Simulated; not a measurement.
# TaGe2N4 bilayer (AB) in a perpendicular field

What dipole does a perpendicular field induce in the TaGe2N4 bilayer (AB)? A positive field points along +c.

Method: plane-wave DFT, PBE-D3(BJ), built-in PAW.

Report form: the programs' logs are mostly left out.

### 1. The starting structure

The cell holds 14 atoms: 8 N, 4 Ge and 2 Ta. Its edges and angles: a = 3.020 Å, b = 3.020 Å, c = 67.808 Å, α = 90.0°, β = 90.0°, γ = 120.0°. Regions: layer 1: TaGe2N4, 7 atoms (4 N, 2 Ge and 1 Ta); layer 2: TaGe2N4, 7 atoms (4 N, 2 Ge and 1 Ta). Vacuum lies along c.

Coordinates:

```xyz
14
Lattice="3.0200 0.0000 0.0000 -1.5100 2.6154 0.0000 0.0000 0.0000 67.8076" Properties=species:S:1:pos:R:3
N     0.0000    0.0000   24.7000
Ge    0.0000    1.7436   25.2878
N     0.0000    1.7436   27.1278
Ta    0.0000    0.0000   28.5019
N     0.0000    1.7436   29.8760
Ge    0.0000    1.7436   31.7160
N     0.0000    0.0000   32.3038
N     0.0000    1.7436   35.5038
Ge    1.5100    0.8718   36.0916
N     1.5100    0.8718   37.9316
Ta    0.0000    1.7436   39.3057
N     1.5100    0.8718   40.6799
Ge    1.5100    0.8718   42.5199
N     0.0000    1.7436   43.1076
```

### 2. Relaxation

The starting cell is a guess, so the in-plane lattice and the atoms are relaxed first, with the slab cut off from its images along the normal.

input.yaml reads:

```yaml
crystal:
  lattice:
    - [3.02, 0.0, 0.0]
    - [-1.51, 2.6153967194, 0.0]
    - [0.0, 0.0, 67.8076251284]
  atoms:
    - { symbol: "N", position: [0.0, 0.0, 0.3642658175] }
    - { symbol: Ge, position: [0.3333333333, 0.6666666667, 0.37293393] }
    - { symbol: "N", position: [0.3333333333, 0.6666666667, 0.4000695213] }
    - { symbol: Ta, position: [0.0, 0.0, 0.4203348256], spin: 1.0 }
    - { symbol: "N", position: [0.3333333333, 0.6666666667, 0.4406001299] }
    - { symbol: Ge, position: [0.3333333333, 0.6666666667, 0.4677357212] }
    - { symbol: "N", position: [0.0, 0.0, 0.4764038337] }
    - { symbol: "N", position: [0.3333333333, 0.6666666667, 0.5235961663] }
    - { symbol: Ge, position: [0.6666666667, 0.3333333333, 0.5322642788] }
    - { symbol: "N", position: [0.6666666667, 0.3333333333, 0.5593998701] }
    - { symbol: Ta, position: [0.3333333333, 0.6666666667, 0.5796651744], spin: -1.0 }
    - { symbol: "N", position: [0.6666666667, 0.3333333333, 0.5999304787] }
    - { symbol: Ge, position: [0.6666666667, 0.3333333333, 0.62706607] }
    - { symbol: "N", position: [0.3333333333, 0.6666666667, 0.6357341825] }
  periodic: [true, true, false]
magnetization:
  spin_polarized: true
kpoints:
  mp_grid: { grid: [12, 12, 1] }
hamiltonian:
  xc: pbe
  dispersion: d3bj
scf:
  occupations: { method: fermi_dirac, width: 0.05 }
  convergence: { dr2_threshold: 1.0e-09 }
relax:
  f_tol: 0.004
  max_steps: 90
  cell: {}
output:
  write_potential: true
  write_density: true
  volumetric_format: npy
```

On the command line:

```bash
dft run input.yaml --threads 4 --pin off --max-ram 12288MiB --backend cpu --events-out ev --progress --plain --runs-dir out
```

Wall time 14 min (4 threads of Arm Neoverse V1, shared host); peak memory 2.1 GiB.

Step by step:

```csv
step,energy less that of the first step (eV),largest force component (eV/Å),volume (Å³)
1,0.0000,3.3749,535.58
2,-0.9448,0.7002,546.53
3,-1.0548,0.2079,547.59
4,-1.0741,0.1217,548.12
5,-1.0763,0.0402,548.90
6,-1.0766,0.0170,548.79
7,-1.0766,0.0074,548.79
8,-1.0766,0.0006,548.75
9*,-1.0903,0.0011,548.75
10,-1.0901,0.0033,549.05
11*,-1.0903,0.0033,549.05
```

Relaxation steps marked * repeat the geometry before them on a plane-wave basis chosen anew for their cell, so energy and pressure can jump there.

Forces are held to the 6 operations that the run works with; a distortion that breaks them can't arise in this run.

```
cell as run  before  after  change
      a (Å)   3.020  3.058  +1.3 %
      b (Å)   3.020  3.058  +1.3 %
```

The atoms that moved most (Å, along periodic axes as changes of fractional coordinates times the final cell, across vacuum about the mean position):

```csv
atom,dx,dy,dz,length
N3,0.000,0.000,0.467,0.467
N12,0.000,0.000,-0.466,0.466
Ge2,0.000,0.000,0.431,0.431
Ge13,0.000,0.000,-0.430,0.430
N1,0.000,0.000,0.406,0.406
N14,0.000,0.000,-0.405,0.405
Ta4,0.000,0.000,0.313,0.313
Ta11,0.000,0.000,-0.311,0.311
```

Final coordinates:

```xyz
14
Lattice="3.0578 0.0000 0.0000 -1.5289 2.6481 0.0000 0.0000 0.0000 67.8076" Properties=species:S:1:pos:R:3
N     0.0000    0.0000   25.1056
Ge    0.0000    1.7654   25.7189
N     0.0000    1.7654   27.5943
Ta    0.0000    0.0000   28.8147
N     0.0000    1.7654   30.0333
Ge    0.0000    1.7654   31.9091
N     0.0000    0.0000   32.5108
N     0.0000    1.7654   35.2903
Ge    1.5289    0.8827   35.9016
N     1.5289    0.8827   37.7740
Ta    0.0000    1.7654   38.9943
N     1.5289    0.8827   40.2140
Ge    1.5289    0.8827   42.0895
N     0.0000    1.7654   42.7029
```

This step gave:

```
energy at zero smearing : -40124.3986 eV
total moment            : 0.01976 μB
```

Site moment by atom:

| atom | site moment (μB) |
| --- | --- |
| N1 | 0.006 |
| Ge2 | 0.003 |
| N3 | 0.007 |
| Ta4 | 0.245 |
| N5 | 0.007 |
| Ge6 | 0.003 |
| N7 | 0.006 |
| N8 | -0.006 |
| Ge9 | -0.003 |
| N10 | -0.007 |
| Ta11 | -0.238 |
| N12 | -0.007 |
| Ge13 | -0.003 |
| N14 | -0.006 |

The lattice constant a goes from 3.020 to 3.058 Å.

### 3. Single point, field 0

A sawtooth potential applies the field, turning back in the middle of the vacuum. With the dipole correction the typed value is the field outside the slab. The induced dipole is small, so the SCF threshold is tight.

The cell differs from the one that the last finished run ended in (c 67.808 → 35.597 Å).

input.yaml reads:

```yaml
crystal:
  lattice:
    - [3.0577589413, 0.0, 0.0]
    - [-1.5288794707, 2.6480969218, 0.0]
    - [0.0, 0.0, 35.5973262059]
  atoms:
    - { symbol: "N", position: [0.0, 0.0, 0.2528279778], spin: 0.01 }
    - { symbol: Ge, position: [0.3333333333, 0.6666666667, 0.2700561684] }
    - { symbol: "N", position: [0.3333333333, 0.6666666667, 0.3227398909], spin: 0.01 }
    - { symbol: Ta, position: [0.0, 0.0, 0.3570247724], spin: 0.24 }
    - { symbol: "N", position: [0.3333333333, 0.6666666667, 0.391256504], spin: 0.01 }
    - { symbol: Ge, position: [0.3333333333, 0.6666666667, 0.4439523453] }
    - { symbol: "N", position: [0.0, 0.0, 0.4608554808], spin: 0.01 }
    - { symbol: "N", position: [0.3333333333, 0.6666666667, 0.538937294], spin: -0.01 }
    - { symbol: Ge, position: [0.6666666667, 0.3333333333, 0.5561087717] }
    - { symbol: "N", position: [0.6666666667, 0.3333333333, 0.6087078398], spin: -0.01 }
    - { symbol: Ta, position: [0.3333333333, 0.6666666667, 0.6429877487], spin: -0.24 }
    - { symbol: "N", position: [0.6666666667, 0.3333333333, 0.677251585], spin: -0.01 }
    - { symbol: Ge, position: [0.6666666667, 0.3333333333, 0.729938699] }
    - { symbol: "N", position: [0.3333333333, 0.6666666667, 0.7471720222], spin: -0.01 }
magnetization:
  spin_polarized: true
kpoints:
  mp_grid: { grid: [18, 18, 1] }
  band_path:
    path: [[0, 0, 0], [0.5, 0, 0], [0.33333333, 0.33333333, 0], [0, 0, 0]]
    npoints: 16
hamiltonian:
  xc: pbe
  dispersion: d3bj
scf:
  occupations: { method: fermi_dirac, width: 0.05 }
  convergence: { dr2_threshold: 1.0e-10 }
efield:
  axis: 3
  dipole_correction: true
  ramp_position: 0.97
  ramp_width: 0.06
  amplitude: 0
output:
  dos: { projected: true, e_range: [-6, 5] }
  bader: true
  write_potential: true
  write_density: true
  volumetric_format: npy
  elf: true
```

Elapsed: 4.4 min, on 4 threads; peak memory 2 GiB; 17 min of CPU time.

Numbers from this step:

```yaml
energy_at_zero_smearing: -40124.3997 eV
total_moment: 0.02931 μB
work_function_upper_face: 5.448 eV
dipole_along_the_normal: -3.64e-4 e·Å
```

Running mean over a fixed 2.5 Å (it still follows the layers) of the planar mean; the ramp of the sawtooth is left out. The electron's electrostatic potential energy less the Fermi level by z:

z (Å), electron's electrostatic potential energy less the Fermi level (eV) and a bar from the least value:
```
        4        5.4 ##############################
        5        5.4 ##############################
        6        5.4 ##############################
        7        5.1 #############################
        8       -0.4 ####################
        9       -7.3 #########
       10       -8.5 #######
       11       -6.3 ##########
       12      -10.8 ###
       13      -12.2 
       14       -7.5 ########
       15       -7.6 ########
       16       -8.5 #######
       17       -4.1 ##############
       18       -0.3 ####################
       19       -6.6 ##########
       20       -8.6 ######
       21       -6.5 ##########
       22       -9.8 ####
       23      -12.5 
       24       -8.5 #######
       25       -6.9 #########
       26       -8.6 #######
       27       -5.1 ############
       28        2.9 ##########################
       29        5.4 ##############################
       30        5.4 ##############################
       31        5.4 ##############################
       32        5.4 ##############################
```

The density of states has structure finer than the step of the table below, so its rows give means over 0.25 eV, whole bins alone (the curve runs from -6 to 1.99 eV). Peaks (eV: height): total -5.230: 12.1, -5.090: 13.9, -3.220: 14.5, -2.720: 13.0, -2.440: 16.0, -2.310: 12.4, -1.840: 9.94; up -5.230: 6.89, -5.090: 7.07, -3.270: 7.13, -2.720: 6.27, -2.500: 6.79, -2.440: 7.61, -1.840: 4.99; down -5.780: 4.62, -5.090: 6.82, -3.220: 7.75, -2.720: 6.77, -2.440: 8.43, -2.310: 8.51, -1.840: 4.95.

Density of states against energy, zero at the Fermi level; means over each step; values in states/eV a cell:

| energy (eV) | total | up | down |
| --- | --- | --- | --- |
| -5.75 | 7.93 | 3.99 | 3.95 |
| -5.50 | 7.30 | 3.67 | 3.63 |
| -5.25 | 10.3 | 5.26 | 5.08 |
| -5.00 | 9.65 | 4.82 | 4.83 |
| -4.75 | 6.12 | 3.06 | 3.06 |
| -4.50 | 6.84 | 3.42 | 3.42 |
| -4.25 | 5.34 | 2.67 | 2.67 |
| -4.00 | 5.35 | 2.68 | 2.67 |
| -3.75 | 4.97 | 2.47 | 2.49 |
| -3.50 | 6.98 | 3.49 | 3.49 |
| -3.25 | 11.8 | 5.86 | 5.96 |
| -3.00 | 9.50 | 4.70 | 4.79 |
| -2.75 | 9.75 | 4.83 | 4.92 |
| -2.50 | 11.8 | 5.89 | 5.92 |
| -2.25 | 8.59 | 4.11 | 4.48 |
| -2.00 | 6.25 | 3.13 | 3.11 |
| -1.75 | 3.24 | 1.62 | 1.62 |
| -1.50 | 0.877 | 0.456 | 0.421 |
| -1.25 | 0 | 0 | 0 |
| -1.00 | 0 | 0 | 0 |
| -0.75 | 0.0890 | 0.0890 | 0 |
| -0.50 | 4.35 | 2.20 | 2.15 |
| -0.25 | 1.63 | 0.797 | 0.835 |
| 0.00 | 4.54 | 2.32 | 2.21 |
| 0.25 | 2.60 | 1.28 | 1.32 |
| 0.50 | 1.66 | 0.808 | 0.851 |
| 0.75 | 1.03 | 0.545 | 0.486 |
| 1.00 | 0.0955 | 0.0499 | 0.0456 |
| 1.25 | 0 | 0 | 0 |
| 1.50 | 0 | 0 | 0 |
| 1.75 | 0.148 | 0.0741 | 0.0734 |

Projected DOS per atom over height of the atomic layer and energy from the Fermi level. Layers: N Ge N Ta N Ge N N Ge N Ta N Ge N from below.

Ten even steps from '_' (0.00 states/eV) to '@' (1.57 states/eV), each cell a mean:
```
____________________________
____________________________
____________________________
______..____________..______
______++____________++______
______@@____________@@______
______**____________##______
______--____________::______
____________________________
____________________________
--__::__::__==--__::__::__--
**__++..==__**++__==..++__##
%%__@@--%%__****__@@--%%__%%
==__##--##__====__##--%%__==
++__##==%%__++**__%%==##__++
::__--::--__----__--::--__::
--__::----__----__------__--
--..--::--..----..--::--..--
==..::::::..====..::::::..==
**::++==++::****::++==++::**
--..++==++..----..++==++..--
--::++--==::----::==--++::--
```
Columns: height of the atomic layer (Å) from 9 to 26.6 (not evenly spaced); rows upwards: energy from the Fermi level (eV) from -5.96 to 1.96.

Projected DOS per atom, spin up over height of the atomic layer and energy from the Fermi level. Layers: N Ge N Ta N Ge N N Ge N Ta N Ge N from below.

Ten even steps from '0' (0.00 states/eV) to '9' (1.22 states/eV), each cell a mean:
```
00000000000000
00000000000000
00000000000000
00000000002000
00010000004000
00020000009000
00080000000000
00040000000000
00000000000000
00000000000000
10101022010102
40302033030305
50525044062605
20424022042503
30525043052403
10212022021201
20222021011102
20212022021202
21111122111113
41222144133314
21333122132312
21323122131312
```
Columns: height of the atomic layer (Å) from 9 to 26.6 (not evenly spaced); rows upwards: energy from the Fermi level (eV) from -5.96 to 1.96.

Projected DOS per atom, spin down over height of the atomic layer and energy from the Fermi level. Layers: N Ge N Ta N Ge N N Ge N Ta N Ge N from below.

Ten even steps from '0' (0.00 states/eV) to '9' (1.19 states/eV), each cell a mean:
```
00000000000000
00000000000000
00000000000000
00020000000000
00050000001000
00090000002000
00000000009000
00000000003000
00000000000000
00000000000000
20101022010101
40303043020304
50626044052505
30525022042503
30525034052503
10212022021202
20111012022202
20212022021202
31111122111113
41434144122214
21323122143312
21313122132312
```
Columns: height of the atomic layer (Å) from 9 to 26.6 (not evenly spaced); rows upwards: energy from the Fermi level (eV) from -5.96 to 1.96.

Deep bands are left out, so band numbers here count from the lowest band kept and differ from the log's. Electronic bands along the path, in eV, zero at the Fermi level; # counts the bands kept:

```
  point  up #22  up #23  up #24  up #25  down #22  down #23  down #24  down #25
      Γ   -1.55    0.16    0.49    1.66     -1.54      0.16      0.50      1.66
halfway   -1.84   -0.26    0.30    2.40     -1.83     -0.24      0.30      2.40
      M   -2.10   -0.62   -0.06    2.34     -2.10     -0.61     -0.05      2.32
halfway   -1.99   -0.34    0.21    3.22     -1.98     -0.32      0.22      3.25
      K   -1.72    0.11    0.66    2.36     -1.71      0.13      0.67      2.38
halfway   -1.94   -0.42    0.15    2.87     -1.94     -0.40      0.15      2.87
      Γ   -1.55    0.16    0.49    1.66     -1.54      0.16      0.50      1.66
```

Spin density in the ca plane at fractional y = 0.667, with atoms of Ge and N and Ta within 0.2 Å of it.

Values in units of 1e-2 e/Å³, 5 rows by 16 columns, each cell a mean:
```
 0.2  0.0  0.0  0.0  0.0  0.0 -0.1  0.1 -2.5 -0.9  0.0 -0.1  0.0  0.0  0.0  0.0
 0.3  0.0  0.0  0.0  0.0  0.0 -0.1 -0.5 -3.7 -1.5 -0.3 -0.1  0.0  0.0  0.0  0.0
 0.4  0.1  0.0  0.0 -0.2 -0.2 -0.2 -3.0 -5.5 -4.9 -1.2 -0.1 -0.3 -0.1  0.0  0.0
 0.6  0.1  0.0  0.0 -0.2 -0.3 -0.2 -4.2 -5.9 -7.0 -1.5 -0.1 -0.5 -0.1  0.0  0.0
 0.3  0.1  0.0  0.0 -0.1  0.0 -0.1 -1.1 -4.7 -2.2 -0.6  0.0 -0.1  0.0  0.0  0.0
```
Columns run along c (16.0 Å, from fractional 0.40 to 0.85 of the cell), rows up along a (3.1 Å). Atoms in or near the plane, at fractional coordinates: Ge at (0.44, 0.33), N at (0.54, 0.33), Ta at (0.64, 0.33), N at (0.75, 0.33).

ELF in the ca plane at fractional y = 0.667, with atoms of Ge and N and Ta within 0.2 Å of it. It is the smooth field of the valence electrons, not physical close to the nuclei.

Values, 5 rows by 16 columns, each cell a mean:
```
0.00 0.00 0.01 0.16 0.55 0.54 0.13 0.15 0.30 0.19 0.12 0.28 0.60 0.28 0.09 0.26
0.00 0.00 0.00 0.09 0.42 0.44 0.23 0.48 0.24 0.34 0.39 0.27 0.50 0.19 0.30 0.49
0.00 0.00 0.00 0.02 0.18 0.15 0.42 0.67 0.41 0.61 0.67 0.20 0.20 0.09 0.73 0.66
0.00 0.00 0.00 0.01 0.16 0.08 0.43 0.53 0.44 0.57 0.62 0.16 0.16 0.09 0.79 0.54
0.00 0.00 0.00 0.06 0.32 0.35 0.32 0.68 0.29 0.49 0.57 0.27 0.40 0.14 0.48 0.66
```
Columns run along c (16.0 Å, from fractional 0.12 to 0.56 of the cell), rows up along a (3.1 Å). Atoms in or near the plane, at fractional coordinates: Ge at (0.27, 0.33), N at (0.32, 0.33), N at (0.39, 0.33), Ge at (0.44, 0.33), N at (0.54, 0.33).

Electrostatic potential energy in the ca plane at fractional y = 0.667, with atoms of Ge and N and Ta within 0.2 Å of it. With pseudopotentials it is smooth inside the atoms' cores, unlike the true potential.

Values in eV, 5 rows by 16 columns, each cell a mean:
```
 10  10  10  10   7   2   5   5 -12  -5   7   4   3   9   7  -6
 10  10  10  10   6  -5   2   4  -6  -2   5  -3  -1   8   7  -3
 10  10  10  10   1 -29 -13 -26  -1 -13 -16 -25 -19   7   0 -25
 10  10  10   9   0 -34 -17 -38  -3 -20 -24 -30 -23   7  -4 -34
 10  10  10  10   5 -13  -2  -1  -3  -2   1 -10  -6   8   7  -5
```
Columns run along c (16.0 Å, from fractional 0.12 to 0.56 of the cell; values clipped at the 3rd and 97th percentile), rows up along a (3.1 Å). Atoms in or near the plane, at fractional coordinates: Ge at (0.27, 0.33), N at (0.32, 0.33), N at (0.39, 0.33), Ge at (0.44, 0.33), N at (0.54, 0.33).

The work function of the upper face is 5.45 eV.

### 4. Single point, field 0.03 V/Å

input.yaml, as its differences from that of step 3:

```diff
@@ -38,6 +38,4 @@
   ramp_width: 0.06
-  amplitude: 0
+  amplitude: 0.03
 output:
-  dos: { projected: true, e_range: [-6, 5] }
-  bader: true
   write_potential: true
@@ -45,2 +43 @@
   volumetric_format: npy
-  elf: true
```

Elapsed: 3.7 min, on 4 threads; peak memory 2 GiB; 15 min of CPU time.

The dipole is 0.0246 e·Å.

### 5. Atoms held, field -0.03 V/Å

input.yaml, as its differences from that of step 4:

```diff
@@ -38,3 +38,3 @@
   ramp_width: 0.06
-  amplitude: 0.03
+  amplitude: -0.03
 output:
```

It took 3.6 min on 4 threads; peak memory 2 GiB; 14 min of CPU time.

The dipole is -0.0253 e·Å.

### 6. Atoms held, field 0.15 V/Å

input.yaml, as its differences from that of step 5:

```diff
@@ -36,5 +36,5 @@
   dipole_correction: true
-  ramp_position: 0.97
-  ramp_width: 0.06
-  amplitude: -0.03
+  ramp_position: 0.9553
+  ramp_width: 0.0893
+  amplitude: 0.15
 output:
```

The job ended after 3.6 min (4 threads; peak memory 2 GiB).

The dipole is 0.124 e·Å.

### 7. Atoms held, field 0.25 V/Å

input.yaml, as its differences from that of step 6:

```diff
@@ -38,3 +38,3 @@
   ramp_width: 0.0893
-  amplitude: 0.15
+  amplitude: 0.25
 output:
```

Run time: 3.6 min. Hardware: 4 threads; peak memory 2 GiB.

The dipole is 0.207 e·Å.

### 8. Single point, field -0.25 V/Å

input.yaml, as its differences from that of step 7:

```diff
@@ -38,4 +38,6 @@
   ramp_width: 0.0893
-  amplitude: 0.25
+  amplitude: -0.25
 output:
+  dos: { projected: true, e_range: [-6, 5] }
+  bader: true
   write_potential: true
@@ -43 +45,2 @@
   volumetric_format: npy
+  elf: true
```

It took 4.1 min on 4 threads; peak memory 2 GiB.

The dipole is -0.208 e·Å.

(Continued in part 2 of 2.)

[Logs are printed without paths, hosts, clocks, repeated set-up lines and the standing remarks that a program may print on its own settings, such as how far it seeks lower states.]

[Hosts, paths, dates, database ids (printed as entryN), source tags and the programs' standing remarks are cut or masked in the printed files.]

[Maps of the electrostatic potential energy from the program leave out the sawtooth potential of an applied field or a dipole correction, so their vacuum need not be flat; planar profiles and work functions include it.]
